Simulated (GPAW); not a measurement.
# Work function of 2H-VS2 monolayer at several levels, part 3 of 3

Aim: the work function of both faces of 2H-VS2 monolayer, and its spread over functionals and bases.

GPAW 26.7.0; GPAW, PAW setups; layer in a repeated cell with vacuum, relaxation of atoms and in-plane cell (the session's first sound run).

So far, upper work function (eV): step 3 (the slab's potential, PBE, GPAW) 5.95; step 5 (RPBE) 5.84; step 6 (LDA) 6.25; step 7 (revPBE) 5.84; step 8 (GPAW, PAW setups) 6.27.

### 9. Real-space grid: mode = "fd"

A real-space grid is a second complete basis, so it checks the plane-wave result.

run.py

```python
import json
import numpy as np
from ase import Atoms
from gpaw import GPAW

slab = Atoms(
    ['S', 'V', 'S'],
    positions=[
        [-0.00000, 1.83924, 9.00000],
        [-0.00000, 0.00000, 10.49481],
        [-0.00000, 1.83924, 11.98960]],
    cell=[[3.18565, -0.0, 0.0], [-1.59282, 2.75885, 0.0], [0.0, 0.0, 20.9896]],
    pbc=[True, True, False],
    magmoms=[0.0, 1.0, 0.0])

slab.calc = GPAW(mode='fd', h=0.18, xc='PBE', kpts={'size': (12, 12, 1), 'gamma': True},
                 occupations={'name': 'fermi-dirac', 'width': 0.05}, nbands='160%',
                 convergence={'density': 1e-05}, maxiter=200,
                 poissonsolver={'dipolelayer': 'xy'},
                 symmetry={'tolerance': 1e-3}, txt='slab.txt')
result = {}
energy = slab.get_potential_energy()
fermi = slab.calc.get_fermi_level()
v = slab.calc.get_electrostatic_potential().mean((0, 1)) - fermi
n = slab.calc.get_pseudo_density().mean((0, 1))
L = slab.cell[2, 2]
z = np.arange(len(v)) * L / len(v)
low, high = slab.positions[:, 2].min(), slab.positions[:, 2].max()
below, above = np.interp([low - 6.8, high + 6.8], z, v)
slopes = [np.interp(x, z, np.gradient(v, z)) for x in (low - 6.8, high + 6.8)]
eps = np.array([[slab.calc.get_eigenvalues(k, s) for k in range(len(slab.calc.get_ibz_k_points()))]
                for s in range(slab.calc.get_number_of_spins())]) - fermi
top, bottom = eps[eps < 0].max(), eps[eps > 0].min()
dipole = slab.get_dipole_moment()[2]
print(f'energy {energy:.4f} eV, Fermi level {fermi:.4f} eV, dipole {dipole:.5f} e A')
print(f'potential 6.8 A off the faces, from the Fermi level: lower {below:.4f} eV, upper {above:.4f} eV')
print(f'slope of the potential there: lower {slopes[0]:.5f}, upper {slopes[1]:.5f} eV/A')
print(f'nearest levels on the mesh: {top:.4f} and {bottom:.4f} eV')
print('magnetic moment', round(slab.get_magnetic_moment(), 3))
result.update(energy=energy, fermi=fermi, dipole=dipole, below=below, above=above, slopes=slopes, edges=[top, bottom],
              z=z.tolist(), v=v.tolist(), n=n.tolist(), positions=slab.positions.tolist(),
              forces=slab.get_forces(apply_constraint=False).tolist(), moments=slab.get_magnetic_moments().tolist())
json.dump(result, open('result.json', 'w'))
```

Run with:

```bash
OMP_NUM_THREADS=1 OPENBLAS_NUM_THREADS=1 python run.py
```

It took 2.4 min on 1 thread of AMD EPYC 9R14 (Zen 4), shared host; peak memory 0.65 GiB.

This step gave:

```
dipole along the normal                    : 7.13e-5 e·Å
levels nearest the Fermi level on the mesh : -0.03285, 0.01468 eV from the Fermi level
upper work function                        : 5.950 eV
lower work function                        : 5.951 eV
site moments                               : -0.03552, 0.8678, -0.03552 μB
sum of the site moments                    : 0.7968 μB
```

Electrostatic potential energy of an electron (without an applied field's), less the Fermi level, planar mean against z:

```
z (Å)  electrostatic potential energy of an electron (without an applied field's), less the Fermi level, planar mean (eV)
  0.0                                                                                                                5.95
  0.5                                                                                                                5.95
  1.0                                                                                                                5.95
  1.5                                                                                                                5.95
  2.0                                                                                                                5.95
  2.5                                                                                                                5.95
  3.0                                                                                                                5.95
  3.5                                                                                                                5.95
  4.0                                                                                                                5.95
  4.5                                                                                                                5.95
  5.0                                                                                                                5.95
  5.5                                                                                                                5.95
  6.0                                                                                                                5.95
  6.5                                                                                                                5.93
  7.0                                                                                                                5.86
  7.5                                                                                                                5.50
  8.0                                                                                                                3.74
  8.5                                                                                                               -3.98
  9.0                                                                                                               -18.2
  9.5                                                                                                               -6.83
 10.0                                                                                                               -7.41
 10.5                                                                                                               -14.6
 11.0                                                                                                               -7.23
 11.5                                                                                                               -7.06
 12.0                                                                                                               -18.2
 12.5                                                                                                               -3.72
 13.0                                                                                                                3.81
 13.5                                                                                                                5.51
 14.0                                                                                                                5.86
 14.5                                                                                                                5.93
 15.0                                                                                                                5.95
 15.5                                                                                                                5.95
 16.0                                                                                                                5.95
 16.5                                                                                                                5.95
 17.0                                                                                                                5.95
 17.5                                                                                                                5.95
 18.0                                                                                                                5.95
 18.5                                                                                                                5.95
 19.0                                                                                                                5.95
 19.5                                                                                                                5.95
 20.0                                                                                                                5.95
 20.5                                                                                                                5.95
```

The upper face's work function is 5.950 eV, against 5.950 eV in the first plane-wave PBE run at this geometry.

### 10. Atomic orbitals: mode = "lcao"

Atom-centred orbitals end a few angstrom from the surface, which tests how much the density's tail matters.

Edit run.py of step 9 so:

```diff
@@ -15,4 +15,4 @@
 
-slab.calc = GPAW(mode='fd', h=0.18, xc='PBE', kpts={'size': (12, 12, 1), 'gamma': True},
-                 occupations={'name': 'fermi-dirac', 'width': 0.05}, nbands='160%',
+slab.calc = GPAW(mode='lcao', basis='dzp', h=0.18, xc='PBE', kpts={'size': (12, 12, 1), 'gamma': True},
+                 occupations={'name': 'fermi-dirac', 'width': 0.05}, nbands='120%',
                  convergence={'density': 1e-05}, maxiter=200,
```

It took 3 min on 1 thread; peak memory 0.28 GiB.

Numbers from this step:

* dipole along the normal: 7.12e-5 e·Å
* levels nearest the Fermi level on the mesh: -0.1077, 0.002765 eV from the Fermi level
* upper work function: 5.947 eV
* lower work function: 5.948 eV
* site moments: -0.03680, 0.8556, -0.03680 μB
* sum of the site moments: 0.7820 μB

Electrostatic potential energy of an electron (without an applied field's), less the Fermi level, planar mean against z:

```
z (Å)  electrostatic potential energy of an electron (without an applied field's), less the Fermi level, planar mean (eV)
  0.0                                                                                                                5.95
  0.5                                                                                                                5.95
  1.0                                                                                                                5.95
  1.5                                                                                                                5.95
  2.0                                                                                                                5.95
  2.5                                                                                                                5.95
  3.0                                                                                                                5.95
  3.5                                                                                                                5.95
  4.0                                                                                                                5.95
  4.5                                                                                                                5.95
  5.0                                                                                                                5.95
  5.5                                                                                                                5.95
  6.0                                                                                                                5.95
  6.5                                                                                                                5.94
  7.0                                                                                                                5.89
  7.5                                                                                                                5.55
  8.0                                                                                                                3.77
  8.5                                                                                                               -3.99
  9.0                                                                                                               -18.3
  9.5                                                                                                               -6.94
 10.0                                                                                                               -7.50
 10.5                                                                                                               -14.7
 11.0                                                                                                               -7.33
 11.5                                                                                                               -7.17
 12.0                                                                                                               -18.3
 12.5                                                                                                               -3.73
 13.0                                                                                                                3.84
 13.5                                                                                                                5.56
 14.0                                                                                                                5.89
 14.5                                                                                                                5.94
 15.0                                                                                                                5.95
 15.5                                                                                                                5.95
 16.0                                                                                                                5.95
 16.5                                                                                                                5.95
 17.0                                                                                                                5.95
 17.5                                                                                                                5.95
 18.0                                                                                                                5.95
 18.5                                                                                                                5.95
 19.0                                                                                                                5.95
 19.5                                                                                                                5.95
 20.0                                                                                                                5.95
 20.5                                                                                                                5.95
```

The upper face's work function is 5.947 eV, against 5.950 eV in the first plane-wave PBE run at this geometry.

### 11. The ladder

Times are for 1 thread of AMD EPYC 9R14 (Zen 4), shared host. The runs compared:

```
no.         run  upper work function (eV)  lower work function (eV)     time  memory (GiB)
  1          pw                     5.950                     5.951     29 s          0.24
  2  optPBE vdW                     6.155                     6.156     37 s          0.36
  3        RPBE                     5.843                     5.844     27 s          0.24
  4         LDA                     6.253                     6.254     26 s          0.23
  5      revPBE                     5.843                     5.844     27 s          0.24
  6     vdW DF2                     6.270                     6.271     37 s          0.36
  7          fd                     5.950                     5.951  2.4 min          0.65
  8        lcao                     5.947                     5.948    3 min          0.28
```

### 12. Side by side

Results and costs are gathered.

This step: comparison of work functions, dipole and cost (GPAW 26.7.0).

Ladder, by row:

```
      step  code  work function, upper (eV)  work function, lower (eV)  dipole (e Å)  wall time (s)  peak memory (GiB)  threads
        pw  GPAW                       5.95                      5.951       7.51e-5          28.64               0.24        1
optPBE-vdW  GPAW                      6.155                      6.156       7.54e-5          36.58               0.36        1
      RPBE  GPAW                      5.843                      5.844       7.49e-5          27.45               0.24        1
       LDA  GPAW                      6.253                      6.254       7.61e-5          26.21               0.23        1
    revPBE  GPAW                      5.843                      5.844       7.50e-5          26.82               0.24        1
   vdW-DF2  GPAW                       6.27                      6.271       7.54e-5          36.95               0.36        1
        fd  GPAW                       5.95                      5.951       7.13e-5          146.9               0.65        1
      lcao  GPAW                      5.947                      5.948       7.12e-5          182.8               0.28        1
```

### 13. Outcome

```json
{
 "work function, both faces": "5.95 eV",
 "dipole along the normal": "7.5e-5 e Å, near the numerical noise"
}
```

In words: With plane waves and PBE the work function is 5.95 eV on the upper face and 5.95 eV on the lower. Over the sound runs of the table the upper face's work function spans 5.843 (RPBE) to 6.270 eV (vdW-DF2). One magnetic start was tried; another order may lie lower. The layer's cell and atoms come from the relaxation; spin-orbit coupling and temperature are left out.

[Logs are printed without paths, hosts, clocks, repeated set-up lines and the standing remarks that a program may print on its own settings, such as how far it seeks lower states.]

[Hosts, paths, dates, database ids (printed as entryN), source tags and the programs' standing remarks are cut or masked in the printed files.]
